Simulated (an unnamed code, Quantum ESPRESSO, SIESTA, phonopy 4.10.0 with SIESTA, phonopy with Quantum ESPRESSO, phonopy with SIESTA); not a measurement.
# NaMgBr3 (Pm-3m): converging finite-displacement phonons, part 2 of 2

Which setting is enough for the force constants of NaMgBr3 (Pm-3m)?

Quantum ESPRESSO 7.5; DFT LDA, plane waves, GBRV ultrasoft pseudopotentials (first level; the others are named where they enter).

So far, highest optical zone-centre mode (no LO-TO term) (cm⁻¹): step 5 (force constants by phonopy, Quantum ESPRESSO LDA (own cell)) 251; step 7 (force constants by phonopy, basis TZP) 275; step 10 (force constants by phonopy, basis SZ) 317; step 13 (from forces to phonons, basis SZP) 276; step 16 (force constants by phonopy, basis DZ) 342.

The structure was built from a prototype and need not be the compound's stable phase.

**18. Forces on displaced atoms, basis DZP**

Strictly confined atomic orbitals (DZP) keep the basis small; forces then carry an error of the basis and a ripple from the real-space grid.

This step: DFT LDA, numerical atomic orbitals (DZP), PseudoDojo norm-conserving pseudopotentials converted to PSML (SIESTA 5.4.2).

forces.py

```python
import os
import numpy as np
from ase.io import read, write
from ase.units import Rydberg
from ase.calculators.siesta import Siesta
from ase.calculators.siesta.parameters import Species
from glob import glob

def calculator(label):
    return Siesta(label='siesta', directory=label, command='mpirun -n 4 siesta < PREFIX.fdf > PREFIX.out', xc='PW92', basis_set='DZP',
                  energy_shift=0.005 * Rydberg, mesh_cutoff=800 * Rydberg, spin='non-polarized', pseudo_path=os.path.abspath('pseudo'), symlink_pseudos=True,
                  species=[Species(symbol=e, basis_set='DZP', pseudopotential=e + '.psml') for e in ['Na', 'Mg', 'Br']],
                  fdf_arguments={'kgrid.MonkhorstPack': ['4 0 0 0.0', '0 4 0 0.0', '0 0 4 0.0'], 'SCF.DM.Tolerance': 1e-6, 'MaxSCFIterations': 200, 'SCF.MustConverge': True,
                                 'ElectronicTemperature': '0.01 eV', 'SCF.Mixer.Weight': 0.2, 'SCF.Mixer.History': 8, 'Diag.ParallelOverK': True,
                                 'Grid.CellSampling': ['0.5 0.5 0.0', '0.5 0.0 0.5', '0.0 0.5 0.5']})

forces = []
for name in sorted(glob('POSCAR-*')):
    atoms = read(name, format='vasp')
    atoms.calc = calculator(name.replace('POSCAR', 'disp'))
    forces.append(atoms.get_forces())
    print(name, 'energy', round(atoms.get_potential_energy(), 6), 'eV  largest force', round(float(abs(forces[-1]).max()), 5), 'eV/A', flush=True)
np.save('forces.npy', np.array(forces))
```

POSCAR

```
Na Mg Br
 1.0000000000000000
     5.1531870999999994    0.0000000000000000    0.0000000000000000
     0.0000000000000000    5.1531870999999994    0.0000000000000000
     0.0000000000000000    0.0000000000000000    5.1531870999999994
 Na  Mg  Br 
   1   1   3
Direct
  0.0000000000000000  0.0000000000000000  0.0000000000000000
  0.5000000000000000  0.5000000000000000  0.5000000000000000
  0.5000000000000000  0.5000000000000000  0.0000000000000000
  0.5000000000000000  0.0000000000000000  0.5000000000000000
  0.0000000000000000  0.5000000000000000  0.5000000000000000
```

displace.py

```python
import phonopy
from phonopy.interface.calculator import read_crystal_structure, write_supercells_with_displacements

cell, info = read_crystal_structure('POSCAR', interface_mode='vasp')
ph = phonopy.Phonopy(cell, supercell_matrix=[1, 1, 1], primitive_matrix='P')
ph.generate_displacements(distance=0.02)
write_supercells_with_displacements('vasp', ph.supercell, ph.supercells_with_displacements)
ph.save('phonopy_disp.yaml')
print(len(ph.supercells_with_displacements), 'displaced supercells of', len(ph.supercell), 'atoms')
```

Command:

```bash
$ python displace.py
$ python forces.py
```

The largest force components lie between 0.010 and 0.12 eV/Å.

**19. Force constants by phonopy, basis DZP**

phonons.py

```python
import numpy as np
import phonopy

ph = phonopy.load('phonopy_disp.yaml', produce_fc=False, is_nac=False)
f = np.load('forces.npy')
ph.forces = f - f.mean(axis=1, keepdims=True)
ph.produce_force_constants()
ph.symmetrize_force_constants()
ph.run_qpoints([[0, 0, 0]])
print('THz', np.round(ph.qpoints.frequencies[0], 3))
ph.set_irreps([0, 0, 0], degeneracy_tolerance=0.05)
ph.show_irreps()
```

Command:

```bash
$ python phonons.py
```

The highest optical mode goes from 251 cm⁻¹ in the first run to 282 cm⁻¹ in the same cell.

**20. The two compared: Quantum ESPRESSO LDA GBRV ultrasoft 45 (own cell) and SIESTA LDA DZP**

Worked out from the results:

| Property | Result |
| --- | --- |
| root-mean-square difference | 31.23 cm⁻¹ |
| largest difference | 46.24 cm⁻¹ |

Optical modes, paired by symmetry label. Frequencies side by side, by row:

```tsv
q (reciprocal lattice)	mode	Quantum ESPRESSO LDA GBRV ultrasoft 45 (own cell) (cm⁻¹)	SIESTA LDA DZP (cm⁻¹)
0 0 0	1	-81.5	-85.79
0 0 0	2	-81.5	-85.79
0 0 0	3	-81.5	-85.79
0 0 0	7	16.8	-29.44
0 0 0	8	16.8	-29.44
0 0 0	9	16.8	-29.44
0 0 0	10	81.71	54.3
0 0 0	11	81.71	54.3
0 0 0	12	81.71	54.3
0 0 0	13	250.9	282.4
0 0 0	14	250.9	282.4
0 0 0	15	250.9	282.4
```

The largest difference on the solved modes is 46.2 cm⁻¹, 18 % of the first level's highest frequency, on a mode that goes from 17 to 29i cm⁻¹.

**21. The ladder**

Results are set side by side.

Optical modes at the zone centre, no LO-TO term. Levels:

```tsv
level	volume (Å³/atom)	highest (cm⁻¹)	median (cm⁻¹)	lowest optical (cm⁻¹)	imaginary modes
Quantum ESPRESSO LDA GBRV ultrasoft 45 (own cell)	27.37	250.9	49.3	-81.5	3
SIESTA LDA TZP	27.37	274.7	13.9	-82.7	6
SIESTA LDA SZ	27.37	317.2	70.3	-95.9	3
SIESTA LDA SZP	27.37	276.2	8.6	-84.9	6
SIESTA LDA DZ	27.37	342.1	40.8	-107.8	6
SIESTA LDA DZP	27.37	282.4	12.4	-85.8	6
```

The highest mode spans 250.9 to 342.1 cm⁻¹ over the rows.

**22. Summary of results**

| Property | Result |
| --- | --- |
| space group after relaxation | Pm-3m |
| highest and lowest optical mode, Quantum ESPRESSO LDA GBRV ultrasoft 45 (own cell) | 251 and -82 cm⁻¹ |
| highest and lowest optical mode, SIESTA LDA TZP | 275 and -83 cm⁻¹ |
| highest and lowest optical mode, SIESTA LDA SZ | 317 and -96 cm⁻¹ |
| highest and lowest optical mode, SIESTA LDA SZP | 276 and -85 cm⁻¹ |
| highest and lowest optical mode, SIESTA LDA DZ | 342 and -108 cm⁻¹ |
| highest and lowest optical mode, SIESTA LDA DZP | 282 and -86 cm⁻¹ |
| highest optical zone-centre mode (no LO-TO term) (first level) | 250.9 cm⁻¹ |

No other member holds the modes within 3 cm⁻¹ of SIESTA LDA TZP; the nearest moves one by 7.7 cm⁻¹, so the series doesn't show convergence. Against the plane-wave reference SIESTA LDA TZP misses by 11 % of its highest frequency (root mean square), an offset that the series doesn't resolve (program, basis, potentials). With Quantum ESPRESSO LDA the optical modes of NaMgBr3 at the zone centre run from 82i to 251 cm⁻¹, so the structure is a saddle point at this level. Without the LO-TO term the highest polar mode is the transverse one. Every level has imaginary modes at the zone centre, so this structure is a saddle point. All members share one cell. These are harmonic frequencies at zero temperature: anharmonic shifts and linewidths and thermal expansion are left out. The unnamed code's run uses PAW files made for PBE under another functional. The structure is a hypothetical one, built on a prototype.

[Host names and launcher messages were left out of these logs when they were recorded.]

[Logs are printed without paths, hosts, clocks, repeated set-up lines and the standing remarks that a program may print on its own settings, such as how far it seeks lower states.]

[Hosts, paths, dates, database ids (printed as entryN), source tags and the programs' standing remarks are cut or masked in the printed files.]
